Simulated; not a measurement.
## Stack of 1T-CdCl2 under alpha-Ga2Se3 ferroelectric layer, upper layer turned by 180° in a perpendicular field

Aim: how the stack of 1T-CdCl2 under alpha-Ga2Se3 ferroelectric layer, upper layer turned by 180° screens a field along its normal, and what the field does to its bands. A positive field points along +c.

Method: plane-wave DFT, PBE-D3(BJ), built-in PAW.

## (1) Set-up

The cell holds 8 atoms: 2 Cl, 1 Cd, 3 Se and 2 Ga. Cell: a = 3.875 Å, b = 3.875 Å, c = 53.959 Å, α = 90.0°, β = 90.0°, γ = 120.0°. Regions: layer 1: 1T-CdCl2, 3 atoms (2 Cl and 1 Cd); layer 2: alpha-Ga2Se3 ferroelectric layer, 5 atoms (3 Se and 2 Ga). Vacuum lies along c.

## (2) Relaxing the slab

The starting cell is a guess, so the in-plane lattice and the atoms are relaxed first, with the slab cut off from its images along the normal.

Input file input.yaml:

```yaml
crystal:
  lattice:
    - [3.875, 0.0, 0.0]
    - [-1.9375, 3.3558484397, 0.0]
    - [0.0, 0.0, 53.9590028245]
  atoms:
    - { symbol: Cl, position: [0.6666666667, 0.3333333333, 0.3938175075] }
    - { symbol: Cd, position: [0.0, 0.0, 0.4103935587] }
    - { symbol: Cl, position: [0.3333333333, 0.6666666667, 0.4269696098] }
    - { symbol: Se, position: [0.3333333333, 0.6666666667, 0.4844206344] }
    - { symbol: Ga, position: [0.0, 0.0, 0.5073920751] }
    - { symbol: Se, position: [0.0, 0.0, 0.5522409395] }
    - { symbol: Ga, position: [0.6666666667, 0.3333333333, 0.5830167568] }
    - { symbol: Se, position: [0.3333333333, 0.6666666667, 0.6061824925] }
  periodic: [true, true, false]
kpoints:
  mp_grid: { grid: [12, 12, 1] }
hamiltonian:
  xc: pbe
  dispersion: d3bj
scf:
  occupations: { method: fermi_dirac, width: 0.05 }
  convergence: { dr2_threshold: 1.0e-09 }
relax:
  f_tol: 0.004
  max_steps: 90
  cell: {}
output:
  write_potential: true
  write_density: true
  volumetric_format: npy
```

Launch:

```bash
$ dft run input.yaml --threads 4 --pin off --max-ram 6144MiB --backend cpu --events-out ev --progress --plain --runs-dir out
```

Numbers of over 12 decimals in the logs are rounded to 6 here.

The program printed:

```text
Warning: relax.cell: scf.convergence.dr2_threshold = 1e-9 eV is looser than the 1.73728437277e-10 eV advised for a relaxation that steers and ends on the stress (1e-10 eV for each atom of the cell: 8, times the square of relax.cell.stress_2d_tol = 0.05 N/m over 21.5 Å (the atoms' height at the walk's start and 5 Å past either face), 2.330e-2 GPa, over a crystal's default 0.05). What an SCF threshold leaves in a stress goes as its square root, and in the free energy as the threshold itself, and one threshold admits the most on a small cell: [figures from the program's tests cut] Set scf.convergence.dr2_threshold to 1.73728437277e-10 eV or tighter. [rest of the remark cut]
Engine: dft, x86_64-unknown-linux-gnu
Pseudopotentials: kind: paw
Pseudopotential: Cl, paw, valence charge 7, recommended cutoff 420 eV (normal), Cl.paw
Pseudopotential: Cd, paw, valence charge 20, recommended cutoff 420 eV (normal), Cd.paw
Pseudopotential: Se, paw, valence charge 16, recommended cutoff 420 eV (normal), Se.paw
Pseudopotential: Ga, paw, valence charge 13, recommended cutoff 420 eV (normal), Ga.paw
Functional definition: PBE
  parameter kappa = 0.804
  parameter beta = 0.066725
  exchange = pbe_x(kappa = kappa, mu = beta*pi^2/3)
  correlation = pbe_c(beta = beta)
Crystal: 8 atoms, lattice volume = 701.678 Å³
Basis set: ecut = 420 eV, 13825 PW (Γ), exchange–correlation on 54×54×750 points (8 copies of the dense FFT grid, shifted against one another)
Bands: 65, of which v1, the nominal top of the filled ones, is band 54 counted from 1 (53 counted from 0)
Symmetry: 6 space group operations
Space group: P3m1 (ITA 156), of the structure as read, at distance tolerance 8.9e-5 Å
k-points: 19 of 144 (time reversal used)
Non-local potential: Cl, projectors of the file, l = 0: 2, l = 1: 2, l = 2: 2
Non-local potential: Cd, projectors of the file, l = 0: 3, l = 1: 2, l = 2: 2, l = 3: 1
Non-local potential: Se, projectors of the file, l = 0: 2, l = 1: 2, l = 2: 3, l = 3: 1
Non-local potential: Ga, projectors of the file, l = 0: 2, l = 1: 2, l = 2: 3, l = 3: 1
PAW form: soft (Blöchl's): semilocal exchange-correlation on the pseudo side does not see the compensation charge
PAW one-centre angular grid: Cl, 110 points (default); XC on 64 Gauss nodes
PAW one-centre angular grid: Cd, 590 points (default); XC on 64 Gauss nodes
PAW one-centre angular grid: Se, 590 points (default); XC on 64 Gauss nodes
PAW one-centre angular grid: Ga, 590 points (default); XC on 64 Gauss nodes
Initial density: superposition of atomic densities (neutral atoms: chi_scale 0, normalization atom), corrected by the library's trained network
Initial wavefunctions: pseudopotential atomic-orbital guess
Functional: x = pbe(κ = 0.804, μ = 0.219515), c = pbe(β = 0.066725)
SCF iter   1: F=—  HF=-34392.111835 eV  |F-HF|=—  |Δ(HF+E_count)|=         —  Δρ=1.18e-3  dr2=2.17e-1  ethr=1.77e-3  ⟨swp⟩=12.2  Hψ=6764  notcnv=0  defer=45
preconditioner: auto → Resta (q_TF=auto, 1.997 Å⁻¹)  ε∞=1.8  [insulator: Δε(μ)=1.124 eV  Ē_g=13.485 eV  σ=0.050 eV  W_gap=1.00  n_scr=100 (ndim 8)  ℏωp=11.7 eV  f_vac=0.727  D(μ)=0.00/eV (n_scr^D=0)  ε∞_Penn≈1.8  vacuum switching on, ρ_ref=1.3e-2 e/Å³]
SCF iter   2: F=—  HF=-34392.198157 eV  |F-HF|=—  |Δ(HF+E_count)|=   8.63e-2  Δρ=3.14e-3  dr2=1.47e0  ethr=2.01e-4  ⟨swp⟩=5.3  Hψ=2420  notcnv=0  defer=83  recentre
preconditioner: auto → LDOS  [insulator: Δε(μ)=0.294 eV  Ē_g=13.431 eV  σ=0.050 eV  W_gap=0.83  n_scr=100 (ndim 8)  ℏωp=11.7 eV  f_vac=0.727  D(μ)=0.08/eV (n_scr^D=2)  ε∞_Penn≈1.8  β→1.0]
SCF iter   3: F=—  HF=-34392.095079 eV  |F-HF|=—  |Δ(HF+E_count)|=   1.03e-1  Δρ=5.36e-4  dr2=3.57e-2  ethr=2.01e-4  ⟨swp⟩=4.2  Hψ=1867  notcnv=0  defer=88
SCF iter   4: F=—  HF=-34392.092374 eV  |F-HF|=—  |Δ(HF+E_count)|=   2.71e-3  Δρ=2.71e-4  dr2=2.48e-3  ethr=3.31e-5  ⟨swp⟩=2.7  Hψ=2007  notcnv=0  defer=81
SCF iter   5: F=—  HF=-34392.092080 eV  |F-HF|=—  |Δ(HF+E_count)|=   2.94e-4  Δρ=1.24e-4  dr2=1.26e-4  ethr=2.29e-6  ⟨swp⟩=3.0  Hψ=1881  notcnv=0  defer=81
SCF iter   6: F=—  HF=-34392.092072 eV  |F-HF|=—  |Δ(HF+E_count)|=   7.18e-6  Δρ=5.87e-5  dr2=2.62e-5  ethr=1.16e-7  ⟨swp⟩=3.1  Hψ=2363  notcnv=0  defer=81
SCF iter   7: F=—  HF=-34392.092099 eV  |F-HF|=—  |Δ(HF+E_count)|=   2.65e-5  Δρ=2.32e-5  dr2=9.49e-6  ethr=2.43e-8  ⟨swp⟩=2.9  Hψ=2498  notcnv=0  defer=81
SCF iter   8: F=—  HF=-34392.092073 eV  |F-HF|=—  |Δ(HF+E_count)|=   2.58e-5  Δρ=8.81e-6  dr2=1.13e-6  ethr=8.78e-9  ⟨swp⟩=2.9  Hψ=2006  notcnv=0  defer=81
SCF iter   9: F=—  HF=-34392.092073 eV  |F-HF|=—  |Δ(HF+E_count)|=   1.33e-8  Δρ=3.77e-6  dr2=1.44e-7  ethr=1.05e-9  ⟨swp⟩=3.1  Hψ=2475  notcnv=0  defer=81
SCF iter  10: F=—  HF=-34392.092073 eV  |F-HF|=—  |Δ(HF+E_count)|=   8.75e-8  Δρ=1.45e-6  dr2=1.09e-8  ethr=1.33e-10  ⟨swp⟩=3.1  Hψ=2333  notcnv=0  defer=81
SCF iter  11: F=—  HF=-34392.092073 eV  |F-HF|=—  |Δ(HF+E_count)|=   2.10e-8  Δρ=5.08e-7  dr2=5.24e-9  ethr=1.01e-11  ⟨swp⟩=3.1  Hψ=2389  notcnv=0  defer=81
SCF iter  12: F=—  HF=-34392.092073 eV  |F-HF|=—  |Δ(HF+E_count)|=   5.50e-9  Δρ=1.90e-7  dr2=1.24e-9  ethr=4.85e-12  ⟨swp⟩=3.0  Hψ=1847  notcnv=0  defer=81
SCF iter  13: F=-34392.092073 eV  HF=-34392.092073 eV  |F-HF|=9.82e-10  |Δ(HF+E_count)|=   3.40e-9  Δρ=9.97e-8  dr2=3.38e-10  ethr=1.00e-12  ⟨swp⟩=9.9  Hψ=7694  notcnv=0
SCF 1 converged in 13 iterations: F = -34392.092073 eV  dr2 = 3.38e-10
  greatest PAW one-centre occupation: 1.000 electrons in one spin orbital (limit 2), on the Cd atom at site 1 (counted from 0), in its partial waves of l = 0
relax step   1: F+E_penalty+E_count = -34392.09207324 eV  Δ(F+E_penalty+E_count) = +0.000e0 eV  max|allowed force component| = 4.234e0 eV/Å  Δτ_max = 0.0000 Å  P = +11.366 N/m  Ω = 701.678 Å³  fix = [c, alpha, beta]  reactions: c +0.000 N/m  (13 SCF iters, accepted)
Crystal: 8 atoms, lattice volume = 708.096 Å³
Basis set: ecut = 420 eV, 14005 PW (Γ), exchange–correlation on 54×54×750 points (8 copies of the dense FFT grid, shifted against one another)
Initial density: handed on by an earlier stage of this run
Initial wavefunctions: those handed on with the density
iter 1 solved again at ethr=5.64e-5 eV; its pass at ethr=3.10e-3 eV (dr2=6.10e-2 eV) is discarded
SCF iter   1: F=—  HF=-34393.339771 eV  |F-HF|=—  |Δ(HF+E_count)|=         —  Δρ=2.61e-3  dr2=6.29e-2  ethr=5.64e-5  ⟨swp⟩=4.5  Hψ=6266  notcnv=0  defer=1
preconditioner: auto → Resta (q_TF=auto, 1.994 Å⁻¹)  ε∞=1.8  [insulator: Δε(μ)=0.812 eV  Ē_g=13.451 eV  σ=0.050 eV  W_gap=1.00  n_scr=112 (ndim 8)  ℏωp=11.7 eV  f_vac=0.725  D(μ)=0.00/eV (n_scr^D=0)  ε∞_Penn≈1.8  vacuum switching on, ρ_ref=1.3e-2 e/Å³]
[...]
relax step   7: F+E_penalty+E_count = -34394.48940885 eV  Δ(F+E_penalty+E_count) = -2.918e-2 eV  max|allowed force component| = 1.549e-1 eV/Å  Δτ_max = 0.2000 Å  P = +0.091 N/m  Ω = 677.920 Å³  energy of the carried Pulay correction = +1.191e-3 eV  fix = [c, alpha, beta]  reactions: c +0.000 N/m  (12 SCF iters, accepted)
relax step   8: F+E_penalty+E_count = -34394.30821454 eV  Δ(F+E_penalty+E_count) = +1.812e-1 eV  max|allowed force component| = 1.572e0 eV/Å  Δτ_max = 0.1912 Å  P = -1.026 N/m  Ω = 671.129 Å³  energy of the carried Pulay correction = +1.539e-3 eV  fix = [c, alpha, beta]  (13 SCF iters, rejected (line search))
relax step   9: F+E_penalty+E_count = -34394.49268710 eV  Δ(F+E_penalty+E_count) = -3.278e-3 eV  max|allowed force component| = 5.444e-2 eV/Å  Δτ_max = 0.0592 Å  P = +0.018 N/m  Ω = 674.751 Å³  energy of the carried Pulay correction = +1.353e-3 eV  fix = [c, alpha, beta]  reactions: c +0.000 N/m  (13 SCF iters, accepted)
relax step  10: F+E_penalty+E_count = -34394.49324640 eV  Δ(F+E_penalty+E_count) = -5.593e-4 eV  max|allowed force component| = 1.716e-2 eV/Å  Δτ_max = 0.0248 Å  P = +0.078 N/m  Ω = 675.159 Å³  energy of the carried Pulay correction = +1.332e-3 eV  fix = [c, alpha, beta]  reactions: c +0.000 N/m  (9 SCF iters, accepted)
relax step  11: F+E_penalty+E_count = -34394.49321108 eV  Δ(F+E_penalty+E_count) = +3.532e-5 eV  max|allowed force component| = 3.620e-2 eV/Å  Δτ_max = 0.0056 Å  P = +0.003 N/m  Ω = 675.711 Å³  energy of the carried Pulay correction = +1.304e-3 eV  fix = [c, alpha, beta]  (8 SCF iters, rejected (line search))
relax step  12: F+E_penalty+E_count = -34394.49326310 eV  Δ(F+E_penalty+E_count) = -1.670e-5 eV  max|allowed force component| = 3.666e-3 eV/Å  Δτ_max = 0.0027 Å  P = +0.021 N/m  Ω = 675.622 Å³  energy of the carried Pulay correction = +1.309e-3 eV  fix = [c, alpha, beta]  reactions: c +0.000 N/m  (8 SCF iters, accepted)
Initial wavefunctions: pseudopotential atomic-orbital guess (no wavefunctions were taken with the density)
iter 1 solved again at ethr=1.46e-6 eV; its pass at ethr=3.10e-3 eV (dr2=1.57e-3 eV) is discarded
SCF iter   1: F=—  HF=-34394.491964 eV  |F-HF|=—  |Δ(HF+E_count)|=         —  Δρ=2.89e-5  dr2=1.23e-6  ethr=1.46e-6  ⟨swp⟩=5.0  Hψ=11329  notcnv=0
eigensolver tolerance schedule: the retry pair's looser diagonalisation over-reported the residual by 1278.97 of it (diagonalisation noise at 1.51 of the residual, at the tolerance the schedule requests for it); recorded, not acted on — ethr = c·dr2/N_el stays at c = 1.0e-1
preconditioner: auto → Resta (q_TF=auto, 2.010 Å⁻¹)  ε∞=1.8  [insulator: Δε(μ)=0.812 eV  Ē_g=13.471 eV  σ=0.050 eV  W_gap=1.00  n_scr=100 (ndim 8)  ℏωp=12.0 eV  f_vac=0.708  D(μ)=0.00/eV (n_scr^D=0)  ε∞_Penn≈1.8  vacuum switching on, ρ_ref=1.3e-2 e/Å³]
SCF iter   2: F=—  HF=-34394.491970 eV  |F-HF|=—  |Δ(HF+E_count)|=   5.85e-6  Δρ=1.76e-5  dr2=7.08e-7  ethr=1.14e-9  ⟨swp⟩=4.3  Hψ=3734  notcnv=0
SCF iter   3: F=—  HF=-34394.491971 eV  |F-HF|=—  |Δ(HF+E_count)|=   3.40e-7  Δρ=3.90e-6  dr2=4.28e-7  ethr=6.56e-10  ⟨swp⟩=2.2  Hψ=1898  notcnv=0
SCF iter   4: F=—  HF=-34394.491971 eV  |F-HF|=—  |Δ(HF+E_count)|=   8.22e-8  Δρ=3.49e-6  dr2=1.59e-6  ethr=3.96e-10  ⟨swp⟩=2.9  Hψ=2078  notcnv=0  recentre
SCF iter   5: F=—  HF=-34394.491971 eV  |F-HF|=—  |Δ(HF+E_count)|=   1.30e-7  Δρ=1.76e-6  dr2=8.04e-8  ethr=3.96e-10  ⟨swp⟩=2.1  Hψ=1351  notcnv=0
SCF iter   6: F=—  HF=-34394.491971 eV  |F-HF|=—  |Δ(HF+E_count)|=   5.12e-9  Δρ=5.27e-7  dr2=5.22e-9  ethr=7.44e-11  ⟨swp⟩=1.7  Hψ=1359  notcnv=0
SCF iter   7: F=-34394.491971 eV  HF=-34394.491971 eV  |F-HF|=1.31e-10  |Δ(HF+E_count)|=  2.40e-10  Δρ=1.82e-7  dr2=1.26e-10  ethr=1.00e-12  ⟨swp⟩=16.6  Hψ=10966  notcnv=0
SCF 13 converged in 7 iterations: F = -34394.491971 eV  dr2 = 1.26e-10
relax step  13: F+E_penalty+E_count = -34394.49197058 eV  Δ(F+E_penalty+E_count) = +1.293e-3 eV  max|allowed force component| = 3.689e-3 eV/Å  Δτ_max = 0.0000 Å  P = +0.021 N/m  Ω = 675.622 Å³  fix = [c, alpha, beta]  reactions: c +0.000 N/m  stress off target by 2.08e-2 N/m on what of the cell is left free  SCF on the basis re-selected at this cell (its energy is not comparable with the rows above)  (7 SCF iters)
basis re-selected at this cell: Δ(F+E_penalty+E_count) = +1.293e-3 eV, ΔP = +0.000 N/m vs the last step (what re-selecting the basis moved, of the pressure what is left beyond the Pulay correction that the steps carried, after the strain that the cell walked since its last selection, with what the two solves' SCF thresholds leave and, on support functions, any second-order correction that the steps lacked; it is no m [...]
SCF converged after 7 iterations
Free energy (F): -34394.491971 eV
Harris-Foulkes:  -34394.491971 eV  (|F-HF|=1.31e-10)
Internal energy: -34394.491958 eV  (E = F + TS)
E sigma→0 (E₀):  -34394.491964 eV
Entropy (-TS):   -0.000013 eV (-0.002 meV/atom)
Fermi energy:    -4.988119 eV
--- Per-component energies (eV) ---
  E_band       = -3231.100673
  E_kinetic    = 1412.771446
  E_local      = -725516.631705  (includes V_loc(G=0)·N_el)
  E_nonlocal   = -841.543228
  E_hartree    = 361648.868938
  E_xc         = -839.357115
  E_vxc        = -873.069903  (∫ρ·V_xc dr)
  E_paw        = -15119.858068  (= ΣΔE_a)
  E_vpaw       = -710.363786  (= ΣTr[D̂ρ^β])
  E_aug_tail   = -0.001821  (compensation charges beyond the density's cutoff)
  E_ewald      = 344863.224999
  E_disp       = -1.965405  (pairwise vdW)
  E_smearing   = -0.000013  (= −TS)
  E_closure    = 0.000000  (closes the sum)
  Σ components = -34394.491971   (vs F -34394.491971, Δ=0.00e0)
--- Forces (eV/Å), atoms counted from 1 ---
  atom   1  Cl     0.00000000    -0.00000000    -0.00100083
  atom   2  Cd     0.00000000     0.00000000     0.00007510
  atom   3  Cl     0.00000000     0.00000000    -0.00060490
  atom   4  Se     0.00000000     0.00000000     0.00181617
  atom   5  Ga     0.00000000    -0.00000000    -0.00368860
  atom   6  Se     0.00000000     0.00000000    -0.00027356
  atom   7  Ga    -0.00000000    -0.00000000     0.00063642
  atom   8  Se     0.00000000    -0.00000000     0.00304396
  max |Σ_I F_I| component: 3.77e-6 eV/Å
--- 2D stress c σ (N/m, compression-positive) ---
        0.020768       0.000000       0.000000
        0.000000       0.020768       0.000000
        0.000000       0.000000       0.000000
  P = ½ c Tr σ = 0.0208 N/m
--- Band table (eV; the first three rows and the last of 19) ---
  k-point 0: bands = [... 50 lower, -5.7962, -5.7962, -5.6617, -5.6617, -4.6395, -4.2517, -3.4356, -2.2159, ... 7 higher]
  k-point 1: bands = [... 50 lower, -6.4162, -6.1026, -5.8698, -5.5009, -4.3719, -3.8846, -3.0288, -1.9699, ... 7 higher]
  k-point 2: bands = [... 50 lower, -6.7538, -6.5317, -6.3449, -5.4515, -3.9271, -3.4329, -2.7262, -1.6841, ... 7 higher]
  k-point 18: bands = [... 50 lower, -8.2618, -7.8470, -7.4694, -5.9597, -3.4729, -3.2155, -2.9075, -1.3304, ... 7 higher]
  the weakly bound empty levels are not read free of the cell's end (no_gap_told)
--- Relaxed structure (12 steps of the walk, 10 accepted, 1 SCFs on fresh bases) ---
  F+E_penalty+E_count = -34394.49197058 eV   max|allowed force component| = 3.689e-3 eV/Å   (the final SCF, on the basis selected at the relaxed cell)
  cell:  # Å, volume = 675.6218 Å³
    - [3.802372, -2.6877904696528334e-18, 0]
    - [-1.901186, 3.292950, 0]
    - [0, 0, 53.9590028245]
  atoms:
    - { symbol: Cl, position: [0.666667, 0.333333, 0.370772] }
    - { symbol: Cd, position: [-2.4797661043768256e-17, -2.2551405187698656e-17, 0.398180] }
    - { symbol: Cl, position: [0.333333, 0.666667, 0.425519] }
    - { symbol: Se, position: [0.333333, 0.666667, 0.494532] }
    - { symbol: Ga, position: [-1.417094749444677e-17, -2.2551405187698492e-17, 0.515800] }
    - { symbol: Se, position: [-1.491577726310223e-17, -2.255140518769849e-17, 0.559203] }
    - { symbol: Ga, position: [0.666667, 0.333333, 0.588628] }
    - { symbol: Se, position: [0.333333, 0.666667, 0.611800] }
```

It took 7.4 min on 4 threads of Intel Xeon at 2.70GHz, shared host; peak memory 1.7 GiB.

Relaxation path:

```csv
step,energy less that of the first step (eV),largest force component (eV/Å),volume (Å³)
1,0.0000,4.2341,701.68
2,-1.2335,2.4946,708.10
3,-1.8491,1.3447,707.31
4,-2.1463,0.5756,701.52
5,-2.2881,0.2089,692.57
6,-2.3682,0.1202,682.71
7,-2.3973,0.1549,677.92
8,-2.2161,1.5721,671.13
9,-2.4006,0.0544,674.75
10,-2.4012,0.0172,675.16
11,-2.4011,0.0362,675.71
12,-2.4012,0.0037,675.62
13*,-2.3999,0.0037,675.62
```

Relaxation steps marked * repeat the geometry before them on a plane-wave basis chosen anew for their cell, so energy and pressure can jump there. Relaxation steps 8, 11 were tried and not accepted.

Forces are held to the 6 operations that the run works with; a distortion that breaks them can't arise in this run.

```csv
cell as run,before,after,change
a (Å),3.875,3.802,-1.9 %
b (Å),3.875,3.802,-1.9 %
```

The atoms that moved most (Å, along periodic axes as changes of fractional coordinates times the final cell, across vacuum about the mean position):

```csv
atom,dx,dy,dz,length
Cl1,0.000,0.000,-1.244,1.244
Cd2,0.000,0.000,-0.659,0.659
Se4,0.000,0.000,0.546,0.546
Ga5,0.000,0.000,0.454,0.454
Se6,0.000,0.000,0.376,0.376
Se8,0.000,0.000,0.303,0.303
Ga7,0.000,0.000,0.303,0.303
Cl3,0.000,0.000,-0.078,0.078
```

The lattice constant a goes from 3.875 to 3.802 Å.

(Continued in part 2 of 2.)

[Logs are printed without paths, hosts, clocks, repeated set-up lines and the standing remarks that a program may print on its own settings, such as how far it seeks lower states.]

[Hosts, paths, dates, database ids (printed as entryN), source tags and the programs' standing remarks are cut or masked in the printed files.]

[Maps of the electrostatic potential energy from the program leave out the sawtooth potential of an applied field or a dipole correction, so their vacuum need not be flat; planar profiles and work functions include it.]
